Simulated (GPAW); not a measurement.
## Screening of a field by 1T-PbClBr monolayer

How does 1T-PbClBr monolayer screen a perpendicular field?

Main program and level: GPAW 26.7.0; GPAW, PAW setups; layer in a repeated cell with vacuum, relaxation of atoms and in-plane cell, in the first sound run; inputs show where later runs differ.

## Step 1: The starting structure

The cell holds 3 atoms: 1 Br, 1 Pb and 1 Cl. Its edges and angles: a = 3.500 Å, b = 3.500 Å, c = 20.992 Å, α = 90.0°, β = 90.0°, γ = 120.0°. Vacuum lies along c.

## Step 2: Relaxation

The atoms are relaxed first, since the surface dipole, and with it the work function, follows the positions of the outer layers.

run.py

```python
import json
import numpy as np
from ase import Atoms
from ase.filters import FrechetCellFilter
from ase.optimize import BFGS
from gpaw import GPAW, PW

slab = Atoms(
    ['Br', 'Pb', 'Cl'],
    positions=[
        [1.74987, 1.01029, 9.00000],
        [0.00000, 0.00000, 10.64734],
        [-0.00000, 2.02058, 11.99181]],
    cell=[[3.49974, 0.0, 0.0], [-1.74987, 3.03087, 0.0], [0.0, 0.0, 20.9918]],
    pbc=[True, True, True])

slab.calc = GPAW(mode=PW(600), xc='PBE', kpts={'size': (9, 9, 1), 'gamma': True},
                 occupations={'name': 'fermi-dirac', 'width': 0.05}, nbands='200%',
                 convergence={'density': 1e-05}, maxiter=200,
                 symmetry={'tolerance': 1e-3}, txt='slab.txt')
result = {}
# The in-plane cell is free; stress needs a cell that repeats along all three vectors
path = []
opt = BFGS(FrechetCellFilter(slab, mask=[1, 1, 0, 0, 0, 1]), maxstep=0.2)
opt.attach(lambda: path.append((slab.get_potential_energy(), slab.positions.tolist(), slab.get_forces().tolist())))
result['relaxed'] = bool(opt.run(fmax=0.02, steps=45))
result['path'] = path
result['cell'] = slab.cell.tolist()
print('in-plane lattice', slab.cell.cellpar().round(4)[[0, 1, 5]])
energy = slab.get_potential_energy()
fermi = slab.calc.get_fermi_level()
v = slab.calc.get_electrostatic_potential().mean((0, 1)) - fermi
n = slab.calc.get_pseudo_density().mean((0, 1))
L = slab.cell[2, 2]
z = np.arange(len(v)) * L / len(v)
low, high = slab.positions[:, 2].min(), slab.positions[:, 2].max()
below, above = np.interp([low - 6.8, high + 6.8], z, v)
slopes = [np.interp(x, z, np.gradient(v, z)) for x in (low - 6.8, high + 6.8)]
eps = np.array([[slab.calc.get_eigenvalues(k, s) for k in range(len(slab.calc.get_ibz_k_points()))]
                for s in range(slab.calc.get_number_of_spins())]) - fermi
top, bottom = eps[eps < 0].max(), eps[eps > 0].min()
dipole = slab.get_dipole_moment()[2]
print(f'energy {energy:.4f} eV, Fermi level {fermi:.4f} eV, dipole {dipole:.5f} e A')
print(f'potential 6.8 A off the faces, from the Fermi level: lower {below:.4f} eV, upper {above:.4f} eV')
print(f'slope of the potential there: lower {slopes[0]:.5f}, upper {slopes[1]:.5f} eV/A')
print(f'nearest levels on the mesh: {top:.4f} and {bottom:.4f} eV')
print('magnetic moment', round(slab.get_magnetic_moment(), 3))
result.update(energy=energy, fermi=fermi, dipole=dipole, below=below, above=above, slopes=slopes, edges=[top, bottom],
              z=z.tolist(), v=v.tolist(), n=n.tolist(), positions=slab.positions.tolist(),
              forces=slab.get_forces(apply_constraint=False).tolist(), moments=slab.get_magnetic_moments().tolist())
json.dump(result, open('result.json', 'w'))
```

Started as:

```sh
$ OMP_NUM_THREADS=1 OPENBLAS_NUM_THREADS=1 python run.py
```

Log:

```text
Step          Energy          fmax
BFGS:    0       -5.527706        7.423888
BFGS:    1       -7.751684        4.882442
BFGS:    2       -9.738973        1.850627
BFGS:    3      -10.087478        0.860521
BFGS:    4      -10.160481        0.399793
BFGS:    5      -10.173765        0.438534
BFGS:    6      -10.187998        0.489581
BFGS:    7      -10.216966        0.515730
BFGS:    8      -10.257627        0.524521
BFGS:    9      -10.300299        0.412028
BFGS:   10      -10.323444        0.248884
BFGS:   11      -10.327035        0.218132
BFGS:   12      -10.328439        0.172268
BFGS:   13      -10.330463        0.057644
BFGS:   14      -10.331102        0.023614
BFGS:   15      -10.331164        0.003319
in-plane lattice [  4.4309   4.4309 120.    ]
energy -10.3312 eV, Fermi level -3.3618 eV, dipole -0.00684 e A
potential 6.8 A off the faces, from the Fermi level: lower 5.7495 eV, upper 5.7641 eV
slope of the potential there: lower -0.00345, upper -0.00346 eV/A
nearest levels on the mesh: -1.4027 and 1.4841 eV
magnetic moment 0.0
```

Wall time 16 min (1 thread of Intel Xeon at 2.80GHz (Skylake/Cascade Lake), shared host); peak memory 0.63 GiB.

Numbers from this step:

```yaml
dipole_along_the_normal: -0.006843 e·Å
levels_nearest_the_fermi_level_on_the_mesh: -1.403, 1.484 eV from the Fermi level
```

Table of electrostatic potential energy of an electron (without an applied field's), less the Fermi level, planar mean by z:

```tsv
z (Å)	electrostatic potential energy of an electron (without an applied field's), less the Fermi level, planar mean (eV)
0.0	5.76
0.5	5.76
1.0	5.75
1.5	5.75
2.0	5.75
2.5	5.75
3.0	5.75
3.5	5.74
4.0	5.74
4.5	5.74
5.0	5.74
5.5	5.74
6.0	5.73
6.5	5.72
7.0	5.66
7.5	5.36
8.0	3.91
8.5	-1.83
9.0	-7.49
9.5	-2.07
10.0	-3.38
10.5	-11.5
11.0	-7.75
11.5	-2.53
12.0	-7.64
12.5	-0.760
13.0	4.43
13.5	5.52
14.0	5.73
14.5	5.77
15.0	5.78
15.5	5.78
16.0	5.77
16.5	5.77
17.0	5.77
17.5	5.77
18.0	5.77
18.5	5.77
19.0	5.76
19.5	5.76
20.0	5.76
20.5	5.76
```

Table of pseudo valence density, planar mean by z:

```tsv
z (Å)	pseudo valence density, planar mean (e/Å³)
5.5	3.9e-5
6.0	1.9e-4
6.5	8.9e-4
7.0	0.00423
7.5	0.0210
8.0	0.0957
8.5	0.229
9.0	0.239
9.5	0.262
10.0	0.297
10.5	0.705
11.0	0.479
11.5	0.319
12.0	0.290
12.5	0.253
13.0	0.0819
13.5	0.0158
14.0	0.00295
14.5	5.8e-4
15.0	1.2e-4
15.5	2.3e-5
```

The relaxation lowered the energy of the cell by 4.80 eV (energies extrapolated to zero smearing; the optimiser's log prints free energies). The largest force left on a free atom is 0.0022 eV/Å.

## Step 3: Plane waves, PBE

The work function is the vacuum plateau of the electrostatic potential less the Fermi level; a dipole layer lets the two faces have plateaus of their own.

This step: GPAW, PAW setups; slab in vacuum (GPAW 26.7.0).

The cell differs from the one that the last finished run ended in (c 20.992 → 21.158 Å).

run.py: that of step 2 with these lines changed.

```diff
@@ -3,4 +3,2 @@
 from ase import Atoms
-from ase.filters import FrechetCellFilter
-from ase.optimize import BFGS
 from gpaw import GPAW, PW
@@ -10,21 +8,14 @@
     positions=[
-        [1.74987, 1.01029, 9.00000],
-        [0.00000, 0.00000, 10.64734],
-        [-0.00000, 2.02058, 11.99181]],
-    cell=[[3.49974, 0.0, 0.0], [-1.74987, 3.03087, 0.0], [0.0, 0.0, 20.9918]],
-    pbc=[True, True, True])
+        [2.21544, 1.27909, 9.00000],
+        [-0.00000, 0.00000, 10.70191],
+        [0.00000, 2.55818, 12.15790]],
+    cell=[[4.43089, -0.0, 0.0], [-2.21544, 3.83727, 0.0], [0.0, 0.0, 21.1579]],
+    pbc=[True, True, False])
 
-slab.calc = GPAW(mode=PW(600), xc='PBE', kpts={'size': (9, 9, 1), 'gamma': True},
+slab.calc = GPAW(mode=PW(400), xc='PBE', kpts={'size': (9, 9, 1), 'gamma': True},
                  occupations={'name': 'fermi-dirac', 'width': 0.05}, nbands='200%',
                  convergence={'density': 1e-05}, maxiter=200,
+                 poissonsolver={'dipolelayer': 'xy'},
                  symmetry={'tolerance': 1e-3}, txt='slab.txt')
 result = {}
-# The in-plane cell is free; stress needs a cell that repeats along all three vectors
-path = []
-opt = BFGS(FrechetCellFilter(slab, mask=[1, 1, 0, 0, 0, 1]), maxstep=0.2)
-opt.attach(lambda: path.append((slab.get_potential_energy(), slab.positions.tolist(), slab.get_forces().tolist())))
-result['relaxed'] = bool(opt.run(fmax=0.02, steps=45))
-result['path'] = path
-result['cell'] = slab.cell.tolist()
-print('in-plane lattice', slab.cell.cellpar().round(4)[[0, 1, 5]])
 energy = slab.get_potential_energy()
```

Log:

```text
energy -10.2198 eV, Fermi level -2.9362 eV, dipole -0.00547 e A
potential 6.8 A off the faces, from the Fermi level: lower 5.2837 eV, upper 5.3421 eV
slope of the potential there: lower -0.00000, upper 0.00002 eV/A
nearest levels on the mesh: -1.8492 and 1.0402 eV
magnetic moment 0.0
```

Run time: 43 s. Hardware: 1 thread; peak memory 0.25 GiB.

This step gave:

```yaml
dipole_along_the_normal: -0.005469 e·Å
levels_nearest_the_fermi_level_on_the_mesh: -1.849, 1.040 eV from the Fermi level
upper_work_function: 5.342 eV
lower_work_function: 5.284 eV
upper_ionisation_energy: 7.191 eV
```

Table of electrostatic potential energy of an electron (without an applied field's), less the Fermi level, planar mean by z:

z (Å), electrostatic potential energy of an electron (without an applied field's), less the Fermi level, planar mean (eV) and a bar from the least value:
```
        0        5.3 ##############################
        1        5.3 ##############################
        2        5.3 ##############################
        3        5.3 ##############################
        4        5.3 ##############################
        5        5.3 ##############################
        6        5.3 ##############################
        7        5.2 ##############################
        8        3.8 ###########################
        9       -7.9 ###
       10       -3.0 #############
       11       -9.5 
       12       -7.4 ####
       13        3.6 ##########################
       14        5.3 ##############################
       15        5.3 ##############################
       16        5.3 ##############################
       17        5.3 ##############################
       18        5.3 ##############################
       19        5.3 ##############################
       20        5.3 ##############################
       21        5.3 ##############################
```

Table of pseudo valence density, planar mean by z:

```tsv
z (Å)	pseudo valence density, planar mean (e/Å³)
5.5	3.2e-5
6.0	1.5e-4
6.5	7.1e-4
7.0	0.00354
7.5	0.0171
8.0	0.0772
8.5	0.215
9.0	0.235
9.5	0.268
10.0	0.279
10.5	0.631
11.0	0.548
11.5	0.318
12.0	0.301
12.5	0.272
13.0	0.102
13.5	0.0212
14.0	0.00390
14.5	7.5e-4
15.0	1.5e-4
15.5	2.9e-5
```

The layer is gapped, so the Fermi level lies somewhere inside the gap, set by smearing and numerics, and these work functions are no property of the material; the band edges below the vacuum level are. The potential is flat to 2.0e-5 eV/Å where it is read, so the vacuum is wide enough.

## Step 4: In a field

A uniform field along the normal polarises the slab; the atoms stay fixed, so this is the electronic response alone.

run.py: that of step 3 with these lines changed.

```diff
@@ -4,2 +4,3 @@
 from gpaw import GPAW, PW
+from gpaw.external import ConstantElectricField
 
@@ -18,2 +19,3 @@
                  poissonsolver={'dipolelayer': 'xy'},
+                 external=ConstantElectricField(-0.2, [0, 0, 1]),
                  symmetry={'tolerance': 1e-3}, txt='slab.txt')
```

Log:

```text
energy -10.2290 eV, Fermi level -3.1007 eV, dipole -0.08667 e A
potential 6.8 A off the faces, from the Fermi level: lower 5.0125 eV, upper 5.9348 eV
slope of the potential there: lower -0.00001, upper 0.00002 eV/A
nearest levels on the mesh: -1.6691 and 1.2146 eV
magnetic moment 0.0
```

Run time: 1.9 min. Hardware: 1 thread; peak memory 0.4 GiB.

Numbers from this step:

```
dipole along the normal                                         : -0.08667 e·Å
levels nearest the Fermi level on the mesh                      : -1.669, 1.215 eV from the Fermi level
potential below the slab, the applied field's own ramp left out : 5.012 eV from the Fermi level
potential above the slab, the applied field's own ramp left out : 5.935 eV from the Fermi level
```

Electrostatic potential energy of an electron (without an applied field's), less the Fermi level, planar mean against z:

z (Å), electrostatic potential energy of an electron (without an applied field's), less the Fermi level, planar mean (eV) and a bar from the least value:
```
        0        5.5 #############################
        1        5.0 ############################
        2        5.0 ############################
        3        5.0 ############################
        4        5.0 ############################
        5        5.0 ############################
        6        5.0 ############################
        7        5.0 ############################
        8        3.6 #########################
        9       -8.0 ##
       10       -2.9 #############
       11       -9.3 
       12       -7.0 #####
       13        4.2 ##########################
       14        5.9 ##############################
       15        5.9 ##############################
       16        5.9 ##############################
       17        5.9 ##############################
       18        5.9 ##############################
       19        5.9 ##############################
       20        5.9 ##############################
       21        5.7 ##############################
```

Force by atom:

```tsv
atom	x (eV/Å)	y (eV/Å)	z (eV/Å)	size
Br1	0.0000	0.0000	0.0435	0.0435
Pb2	0.0000	0.0000	-0.0984	0.0984
Cl3	0.0000	0.0000	0.0547	0.0547
```

The dipole is now -0.0867 e Å, against -0.0055 in the run without a field.

## Step 5: Field on

run.py: that of step 4 with these lines changed.

```diff
@@ -19,3 +19,3 @@
                  poissonsolver={'dipolelayer': 'xy'},
-                 external=ConstantElectricField(-0.2, [0, 0, 1]),
+                 external=ConstantElectricField(-0.1, [0, 0, 1]),
                  symmetry={'tolerance': 1e-3}, txt='slab.txt')
```

Log:

```text
energy -10.2224 eV, Fermi level -3.1162 eV, dipole -0.04608 e A
potential 6.8 A off the faces, from the Fermi level: lower 5.2457 eV, upper 5.7361 eV
slope of the potential there: lower -0.00001, upper 0.00002 eV/A
nearest levels on the mesh: -1.6612 and 1.2256 eV
magnetic moment 0.0
```

The job ended after 1.9 min (1 thread; peak memory 0.4 GiB).

This step gave:

```yaml
dipole_along_the_normal: -0.04608 e·Å
levels_nearest_the_fermi_level_on_the_mesh: -1.661, 1.226 eV from the Fermi level
potential_below_the_slab_the_applied_field_s_own_ramp_left_out: 5.246 eV from the Fermi level
potential_above_the_slab_the_applied_field_s_own_ramp_left_out: 5.736 eV from the Fermi level
```

Table of electrostatic potential energy of an electron (without an applied field's), less the Fermi level, planar mean by z:

```tsv
z (Å)	electrostatic potential energy of an electron (without an applied field's), less the Fermi level, planar mean (eV)
0.0	5.49
0.5	5.25
1.0	5.25
1.5	5.25
2.0	5.25
2.5	5.25
3.0	5.25
3.5	5.25
4.0	5.25
4.5	5.25
5.0	5.25
5.5	5.25
6.0	5.24
6.5	5.23
7.0	5.19
7.5	4.96
8.0	3.83
8.5	-1.03
9.0	-7.87
9.5	-3.08
10.0	-2.85
10.5	-10.8
11.0	-9.28
11.5	-2.79
12.0	-7.08
12.5	-2.32
13.0	3.98
13.5	5.40
14.0	5.67
14.5	5.72
15.0	5.73
15.5	5.74
16.0	5.74
16.5	5.74
17.0	5.74
17.5	5.74
18.0	5.74
18.5	5.74
19.0	5.74
19.5	5.74
20.0	5.74
20.5	5.74
21.0	5.60
```

The dipole is now -0.0461 e Å, against -0.0055 in the run without a field.

## Step 6: In a field

run.py: that of step 5 with these lines changed.

```diff
@@ -19,3 +19,3 @@
                  poissonsolver={'dipolelayer': 'xy'},
-                 external=ConstantElectricField(-0.1, [0, 0, 1]),
+                 external=ConstantElectricField(-0.05, [0, 0, 1]),
                  symmetry={'tolerance': 1e-3}, txt='slab.txt')
```

Log:

```text
energy -10.2206 eV, Fermi level -3.1230 eV, dipole -0.02579 e A
potential 6.8 A off the faces, from the Fermi level: lower 5.3615 eV, upper 5.6359 eV
slope of the potential there: lower -0.00001, upper 0.00002 eV/A
nearest levels on the mesh: -1.6583 and 1.2298 eV
magnetic moment 0.0
```

It took 1.9 min on 1 thread; peak memory 0.4 GiB.

## Step 7: In a field

run.py: that of step 6 with these lines changed.

```diff
@@ -19,3 +19,3 @@
                  poissonsolver={'dipolelayer': 'xy'},
-                 external=ConstantElectricField(-0.05, [0, 0, 1]),
+                 external=ConstantElectricField(0.05, [0, 0, 1]),
                  symmetry={'tolerance': 1e-3}, txt='slab.txt')
```

Log:

```text
energy -10.2200 eV, Fermi level -3.1344 eV, dipole 0.01480 e A
potential 6.8 A off the faces, from the Fermi level: lower 5.5910 eV, upper 5.4334 eV
slope of the potential there: lower -0.00001, upper 0.00002 eV/A
nearest levels on the mesh: -1.6552 and 1.2353 eV
magnetic moment 0.0
```

Elapsed: 1.9 min, on 1 thread; peak memory 0.4 GiB.

## Step 8: In a field

run.py: that of step 7 with these lines changed.

```diff
@@ -19,3 +19,3 @@
                  poissonsolver={'dipolelayer': 'xy'},
-                 external=ConstantElectricField(0.05, [0, 0, 1]),
+                 external=ConstantElectricField(0.1, [0, 0, 1]),
                  symmetry={'tolerance': 1e-3}, txt='slab.txt')
```

Log:

```text
energy -10.2213 eV, Fermi level -3.1388 eV, dipole 0.03510 e A
potential 6.8 A off the faces, from the Fermi level: lower 5.7047 eV, upper 5.3310 eV
slope of the potential there: lower -0.00001, upper 0.00002 eV/A
nearest levels on the mesh: -1.6550 and 1.2364 eV
magnetic moment 0.0
```

It took 1.9 min on 1 thread; peak memory 0.4 GiB.

The dipole is now 0.0351 e Å, against -0.0055 in the run without a field.

(Continued in part 2 of 2.)

[Logs are printed without paths, hosts, clocks, repeated set-up lines and the standing remarks that a program may print on its own settings, such as how far it seeks lower states.]

[Hosts, paths, dates, database ids (printed as entryN), source tags and the programs' standing remarks are cut or masked in the printed files.]
